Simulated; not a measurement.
# Honeycomb AlAs monolayer in a perpendicular field

Wanted: the out-of-plane response of the honeycomb AlAs monolayer. A positive field points along +c.

Main program and level: unnamed code; plane-wave DFT, PBE-D3(BJ), built-in PAW.

Most raw output is cut from this account.

**1. Set-up**

The cell holds 2 atoms: 1 As and 1 Al. Its edges and angles: a = 4.070 Å, b = 4.070 Å, c = 32.000 Å, α = 90.0°, β = 90.0°, γ = 120.0°. Vacuum lies along c.

**2. Relaxing the slab**

The starting cell is a guess, so the in-plane lattice and the atoms are relaxed first, with the slab cut off from its images along the normal.

File input.yaml:

```yaml
crystal:
  lattice:
    - [4.07, 0.0, 0.0]
    - [-2.035, 3.5247233934, 0.0]
    - [0.0, 0.0, 31.9999999995]
  atoms:
    - { symbol: As, position: [0.6666666667, 0.3333333333, 0.4921875] }
    - { symbol: Al, position: [0.3333333333, 0.6666666667, 0.5078125] }
  periodic: [true, true, false]
kpoints:
  mp_grid: { grid: [12, 12, 1] }
hamiltonian:
  xc: pbe
  dispersion: d3bj
scf:
  occupations: { method: fermi_dirac, width: 0.05 }
  convergence: { dr2_threshold: 1.0e-09 }
relax:
  f_tol: 0.004
  max_steps: 90
  cell: {}
output:
  write_potential: true
  write_density: true
  volumetric_format: npy
```

Command:

```bash
> dft run input.yaml --threads 2 --pin off --max-ram 3072MiB --backend cpu --events-out ev --progress --plain --runs-dir out
```

Wall time 18 s (2 threads of Intel Xeon 6975P-C (Granite Rapids), shared host); peak memory 0.64 GiB; 35 s of CPU time.

The steps of the relaxation:

```tsv
step	energy less that of the first step (eV)	largest force component (eV/Å)	volume (Å³)
1	0.0000	0.1145	459.06
2	-0.0060	0.0595	454.99
3	-0.0078	0.0068	451.56
4	-0.0079	0.0042	451.91
5	-0.0079	0.0001	452.18
6*	-0.0078	0.0001	452.18
```

Relaxation steps marked * repeat the geometry before them on a plane-wave basis chosen anew for their cell, so energy and pressure can jump there.

Forces are held to the 6 operations that the run works with; a distortion that breaks them can't arise in this run.

```tsv
cell as run	before	after	change
a (Å)	4.070	4.039	-0.8 %
b (Å)	4.070	4.039	-0.8 %
```

The atoms that moved most (Å, along periodic axes as changes of fractional coordinates times the final cell, across vacuum about the mean position):

```tsv
atom	dx	dy	dz	length
As1	0.000	0.000	0.022	0.022
Al2	0.000	0.000	-0.022	0.022
```

The relaxed structure:

```xyz
2
Lattice="4.0394 0.0000 0.0000 -2.0197 3.4982 0.0000 0.0000 0.0000 32.0000" Properties=species:S:1:pos:R:3
As    2.0197    1.1661   15.7723
Al    0.0000    2.3321   16.2277
```

The lattice constant a goes from 4.070 to 4.039 Å.

**3. Single point, field 0**

A sawtooth potential applies the field, turning back in the middle of the vacuum. With the dipole correction the typed value is the field outside the slab. The induced dipole is small, so the SCF threshold is tight.

The cell differs from the one that the last finished run ended in (c 32.000 → 18.455 Å).

File input.yaml:

```yaml
crystal:
  lattice:
    - [4.0393851646, 0.0, 0.0]
    - [-2.0196925823, 3.4982101682, 0.0]
    - [0.0, 0.0, 18.4554319212]
  atoms:
    - { symbol: As, position: [0.6666666667, 0.3333333333, 0.4876613042] }
    - { symbol: Al, position: [0.3333333333, 0.6666666667, 0.5123386958] }
kpoints:
  mp_grid: { grid: [12, 12, 1] }
  band_path:
    path: [[0, 0, 0], [0.5, 0, 0], [0.33333333, 0.33333333, 0], [0, 0, 0]]
    npoints: 16
hamiltonian:
  xc: pbe
  dispersion: d3bj
scf:
  occupations: { method: fermi_dirac, width: 0.02585 }
  convergence: { dr2_threshold: 1.0e-10 }
efield:
  axis: 3
  dipole_correction: true
  ramp_position: 0.97
  ramp_width: 0.06
  amplitude: 0
output:
  dos: { projected: true, e_range: [-6, 5] }
  write_potential: true
  write_density: true
  volumetric_format: npy
  elf: true
```

Run time: 4.9 s. Hardware: 2 threads; peak memory 0.49 GiB; 9.4 s of CPU time.

Numbers from this step:

```
gap on the k-mesh                  : 1.798 eV
dipole along the normal            : 0.06433 e·Å
gap along the path                 : 1.798 eV
smallest direct gap along the path : 2.161 eV
step between the vacuum levels     : -0.8238 eV
ionisation energy, upper face      : 4.782 eV
electron affinity, upper face      : 2.983 eV
ionisation energy, lower face      : 5.605 eV
gap, the smaller of path and mesh  : 1.798 eV
```

Running mean over a fixed 2.5 Å (it still follows the layers) of the planar mean; the ramp of the sawtooth is left out. Table of electron's electrostatic potential energy less the Fermi level by z:

```tsv
z (Å)	electron's electrostatic potential energy less the Fermi level (eV)
2.81	4.70
3.25	4.70
3.69	4.70
4.13	4.70
4.58	4.70
5.02	4.69
5.46	4.69
5.91	4.66
6.35	4.56
6.79	4.25
7.23	3.30
7.68	1.77
8.12	-0.0347
8.56	-1.85
9.01	-2.94
9.45	-3.04
9.89	-2.14
10.34	-0.689
10.78	1.04
11.22	2.60
11.66	3.43
12.11	3.73
12.55	3.83
12.99	3.86
13.44	3.87
13.88	3.87
14.32	3.87
14.76	3.87
15.21	3.87
15.65	3.87
```

The density of states has structure finer than the step of the table below, so its rows give means over 0.2 eV, whole bins alone (the curve runs from -6 to 2.88 eV). Peaks (eV: height): -5.92: 3.37, -5.81: 4.48, -2.39: 3.95, -2.06: 4.16, -1.29: 2.14, 1.31: 4.70, 1.86: 2.92.

The density of states by energy, zero at the Fermi level of the run, which the smearing sets inside the gap; means over each step:

```tsv
energy (eV)	density of states (states/eV a cell)
-5.8	2.38
-5.6	1.13
-5.4	0.825
-5.2	0.618
-5.0	0.531
-4.8	0.480
-4.6	0.394
-4.4	0.356
-4.2	0.338
-4.0	0.696
-3.8	0.783
-3.6	0.826
-3.4	0.908
-3.2	1.07
-3.0	1.23
-2.8	1.08
-2.6	1.61
-2.4	2.93
-2.2	0.583
-2.0	2.57
-1.8	1.68
-1.6	1.70
-1.4	1.59
-1.2	1.54
-1.0	0.845
-0.8	0
-0.6	0
-0.4	0
-0.2	0
0.0	0
0.2	0
0.4	0
0.6	0
0.8	3.9e-4
1.0	0.0465
1.2	1.17
1.4	2.40
1.6	1.68
1.8	2.25
2.0	2.58
2.2	1.42
2.4	0.698
2.6	0.784
```

Projected DOS per atom over height of the atomic layer and energy from the Fermi level. Layers: As Al from below.

Ten even steps from '0' (0.00 states/eV) to '9' (1.63 states/eV), each cell a mean:
```
13
13
48
39
01
00
00
00
00
20
81
72
73
84
42
32
31
10
10
11
22
65
```
Columns: height of the atomic layer (Å) from 9 to 9.46; rows upwards: energy from the Fermi level (eV) from -5.96 to 2.86.

The electronic bands at the labelled points (eV, zero at the Fermi level of the run, which the smearing sets inside the gap):

```tsv
point	band 7	band 8	band 9	band 10	band 11	band 12	band 13
Γ	-2.97	-1.44	-1.44	0.89	2.81	3.87	3.87
halfway	-4.27	-2.26	-2.07	1.84	2.77	4.29	4.79
M	-6.01	-2.54	-1.28	1.13	1.64	5.40	5.99
halfway	-5.91	-3.43	-1.11	1.28	3.03	4.94	5.93
K	-5.82	-4.11	-0.91	1.25	4.11	5.47	6.10
halfway	-4.57	-2.62	-2.07	2.29	3.57	3.68	4.53
Γ	-2.97	-1.44	-1.44	0.89	2.81	3.87	3.87
```

ELF in the ca plane at fractional y = 0.333, with atoms of As within 0.2 Å of it. It is the smooth field of the valence electrons, not physical close to the nuclei.

Ten even steps from '0' (0.00) to '9' (0.81), each cell a mean:
```
00000000000000002578888986420000000000000000
00000000000000025799756787531000000000000000
00000000000000136899523677531000000000000000
00000000000000135899634677531000000000000000
00000000000000014689877887521000000000000000
00000000000000001357889986310000000000000000
00000000000000000012456654210000000000000000
00000000000000000001234443200000000000000000
00000000000000000134678765310000000000000000
```
Columns run along c (18.5 Å), rows up along a (4.0 Å). Atoms in or near the plane, at fractional coordinates: As at (0.49, 0.67).

Electrostatic potential energy in the ca plane at fractional y = 0.333, with atoms of As within 0.2 Å of it. With pseudopotentials it is smooth inside the atoms' cores, unlike the true potential.

Values in units of 1e0 eV, 5 rows by 16 columns, each cell a mean:
```
 2.0  2.1  2.1  2.2  2.2  2.3  1.3 -7.5 -6.1  1.4  1.8  1.8  1.8  1.9  1.9  2.0
 2.0  2.1  2.1  2.2  2.2  2.3  0.2 -4.4 -6.2  1.4  1.9  1.8  1.8  1.9  1.9  2.0
 2.0  2.1  2.1  2.2  2.2  2.3  1.2 -7.8 -6.5  1.4  1.8  1.8  1.8  1.9  1.9  2.0
 2.0  2.1  2.1  2.2  2.2  2.2  1.8 -1.6 -3.4  0.5  1.6  1.8  1.8  1.9  1.9  2.0
 2.0  2.1  2.1  2.2  2.2  2.2  1.8 -1.5 -3.5  0.4  1.6  1.7  1.8  1.9  1.9  2.0
```
Columns run along c (18.5 Å; values clipped at the 3rd and 97th percentile), rows up along a (4.0 Å). Atoms in or near the plane, at fractional coordinates: As at (0.49, 0.67).

Valence density in the ca plane at fractional y = 0.333, with atoms of As within 0.2 Å of it. It is the smooth field of the valence electrons, not physical close to the nuclei.

Ten steps, logarithmic in the rise over the least value, from '0' (0 e/Å³) to '9' (23 e/Å³), each cell a mean:
```
00000000000000000001222110000000000000000000
00000000000000000002465210000000000000000000
00000000000000000013798410000000000000000000
00000000000000000012687310000000000000000000
00000000000000000001343210000000000000000000
00000000000000000000111100000000000000000000
00000000000000000000011100000000000000000000
00000000000000000000001000000000000000000000
00000000000000000000111100000000000000000000
```
Columns run along c (18.5 Å), rows up along a (4.0 Å). Atoms in or near the plane, at fractional coordinates: As at (0.49, 0.67).

The gap is 1.80 eV, with the valence edge 4.78 eV and the conduction edge 2.98 eV under the upper vacuum level.

**4. Atoms held, field 0.1 V/Å**

input.yaml: that of step 3 with these lines changed.

```diff
@@ -24,5 +24,4 @@
   ramp_width: 0.06
-  amplitude: 0
+  amplitude: 0.1
 output:
-  dos: { projected: true, e_range: [-6, 5] }
   write_potential: true
@@ -30,2 +29 @@
   volumetric_format: npy
-  elf: true
```

The job ended after 3.9 s (2 threads; peak memory 0.45 GiB; 7.3 s of CPU time).

The dipole is 0.0900 e·Å, 0.0257 e·Å from its value without field, and the gap 1.798 eV.

**5. Single point, field -0.1 V/Å**

input.yaml: that of step 4 with these lines changed.

```diff
@@ -24,3 +24,3 @@
   ramp_width: 0.06
-  amplitude: 0.1
+  amplitude: -0.1
 output:
```

Elapsed: 4.2 s, on 2 threads; peak memory 0.45 GiB.

The dipole is 0.0386 e·Å, -0.0257 e·Å from its value without field, and the gap 1.798 eV.

**6. Response, atoms held**

This step: plane-wave DFT, PBE-D3(BJ), built-in PAW; response to a field along the normal, atoms held.

The dipoles give the slope, and the difference of two potentials shows where the field is screened.

This step gave:

* equivalent conductor thickness p/(ε₀AE): 3.293 Å
* distance between the outer atoms: 0.4554 Å

Table of dipole of the cell by applied field:

```tsv
applied field (V/Å)	dipole of the cell (e·Å)
-0.1000	0.0386
0.0000	0.0643
0.1000	0.0900
```

Local field over the applied field, running mean. From the potentials at -0.1 and 0.1 V/Å; running mean over 2.5 Å. The local field over applied field by z:

```tsv
z (Å)	local field over applied field
4.13	0.999
4.43	0.998
4.87	0.995
5.17	0.990
5.61	0.975
5.91	0.956
6.20	0.924
6.64	0.840
6.94	0.756
7.23	0.655
7.68	0.492
7.97	0.387
8.42	0.241
8.71	0.155
9.01	0.0965
9.45	0.0867
9.74	0.133
10.04	0.207
10.48	0.344
10.78	0.447
11.22	0.615
11.52	0.722
11.81	0.812
12.25	0.905
12.55	0.943
12.85	0.967
13.29	0.986
13.58	0.992
14.03	0.997
14.32	0.998
```

Electrons, planar mean, per unit field. Table of induced electron density by z:

z (Å), induced electron density (e/Å³ per V/Å) and a bar from the least value:
```
     4.13    0.00000 ###############
     4.43    0.00001 ###############
     4.87    0.00002 ###############
     5.17    0.00004 ###############
     5.61    0.00012 ###############
     5.91    0.00021 ################
     6.20    0.00038 ################
     6.64    0.00087 ##################
     6.94    0.00144 #####################
     7.23    0.00225 ########################
     7.68    0.00355 #############################
     7.97    0.00377 ##############################
     8.42    0.00172 ######################
     8.71    0.00025 ################
     9.01   -0.00012 ##############
     9.45    0.00064 #################
     9.74    0.00023 ################
    10.04   -0.00176 ########
    10.48   -0.00370 
    10.78   -0.00360 
    11.22   -0.00245 #####
    11.52   -0.00165 ########
    11.81   -0.00104 ###########
    12.25   -0.00049 #############
    12.55   -0.00029 ##############
    12.85   -0.00016 ##############
    13.29   -0.00007 ###############
    13.58   -0.00004 ###############
    14.03   -0.00001 ###############
    14.32   -0.00001 ###############
```

The smaller of the gaps on the path and on the k-mesh, counted as 0 under 0.03 eV. The gap stays at 1.80 eV for applied field from -0.1 to 0.1 V/Å.

By hand: between -0.1 and 0.1 V/Å the dipole changes by 0.05143 e·Å, a slope of 0.2572 e·Å²/V. A perfect conductor of thickness t has p = ε₀AEt, so t = 180.95 × 0.2572 / 14.131 = 3.29 Å (e/ε₀ = 180.95 V·Å, A in Å²).

The induced dipole is that of a conductor 3.29 Å thick.

**7. Outcome**

| Quantity | Value |
| --- | --- |
| gap without field | 1.80 eV |
| ionisation energy, upper face | 4.78 eV |
| electron affinity, upper face | 2.98 eV |
| step between the vacuum levels | -0.824 eV |
| equivalent conductor thickness, atoms held | 3.29 Å |

In words: The induced dipole equals that of a perfect conductor 3.29 Å thick, while the outer atoms lie 0.46 Å apart; an out-of-plane ε follows only once a thickness t is chosen, by 1 − 1/ε = 3.29 Å / t. The two faces differ: the vacuum level above lies 0.82 eV lower than the one below. The gap stays within 0.01 eV of 1.80 eV over the fields run, up to 0.1 V/Å in size. Semilocal functionals give gaps that are too small, and excitons are not included. Spin-orbit coupling is left out.

[Logs are printed without paths, hosts, clocks, repeated set-up lines and the standing remarks that a program may print on its own settings, such as how far it seeks lower states.]

[Hosts, paths, dates, database ids (printed as entryN), source tags and the programs' standing remarks are cut or masked in the printed files.]

[Maps of the electrostatic potential energy from the program leave out the sawtooth potential of an applied field or a dipole correction, so their vacuum need not be flat; planar profiles and work functions include it.]

[The density of states shown here was stored with 400 of the rows of the run's finer table, so its peaks can read low, often by over a quarter, or be missed, and its means over a window can be off by a tenth or more.]
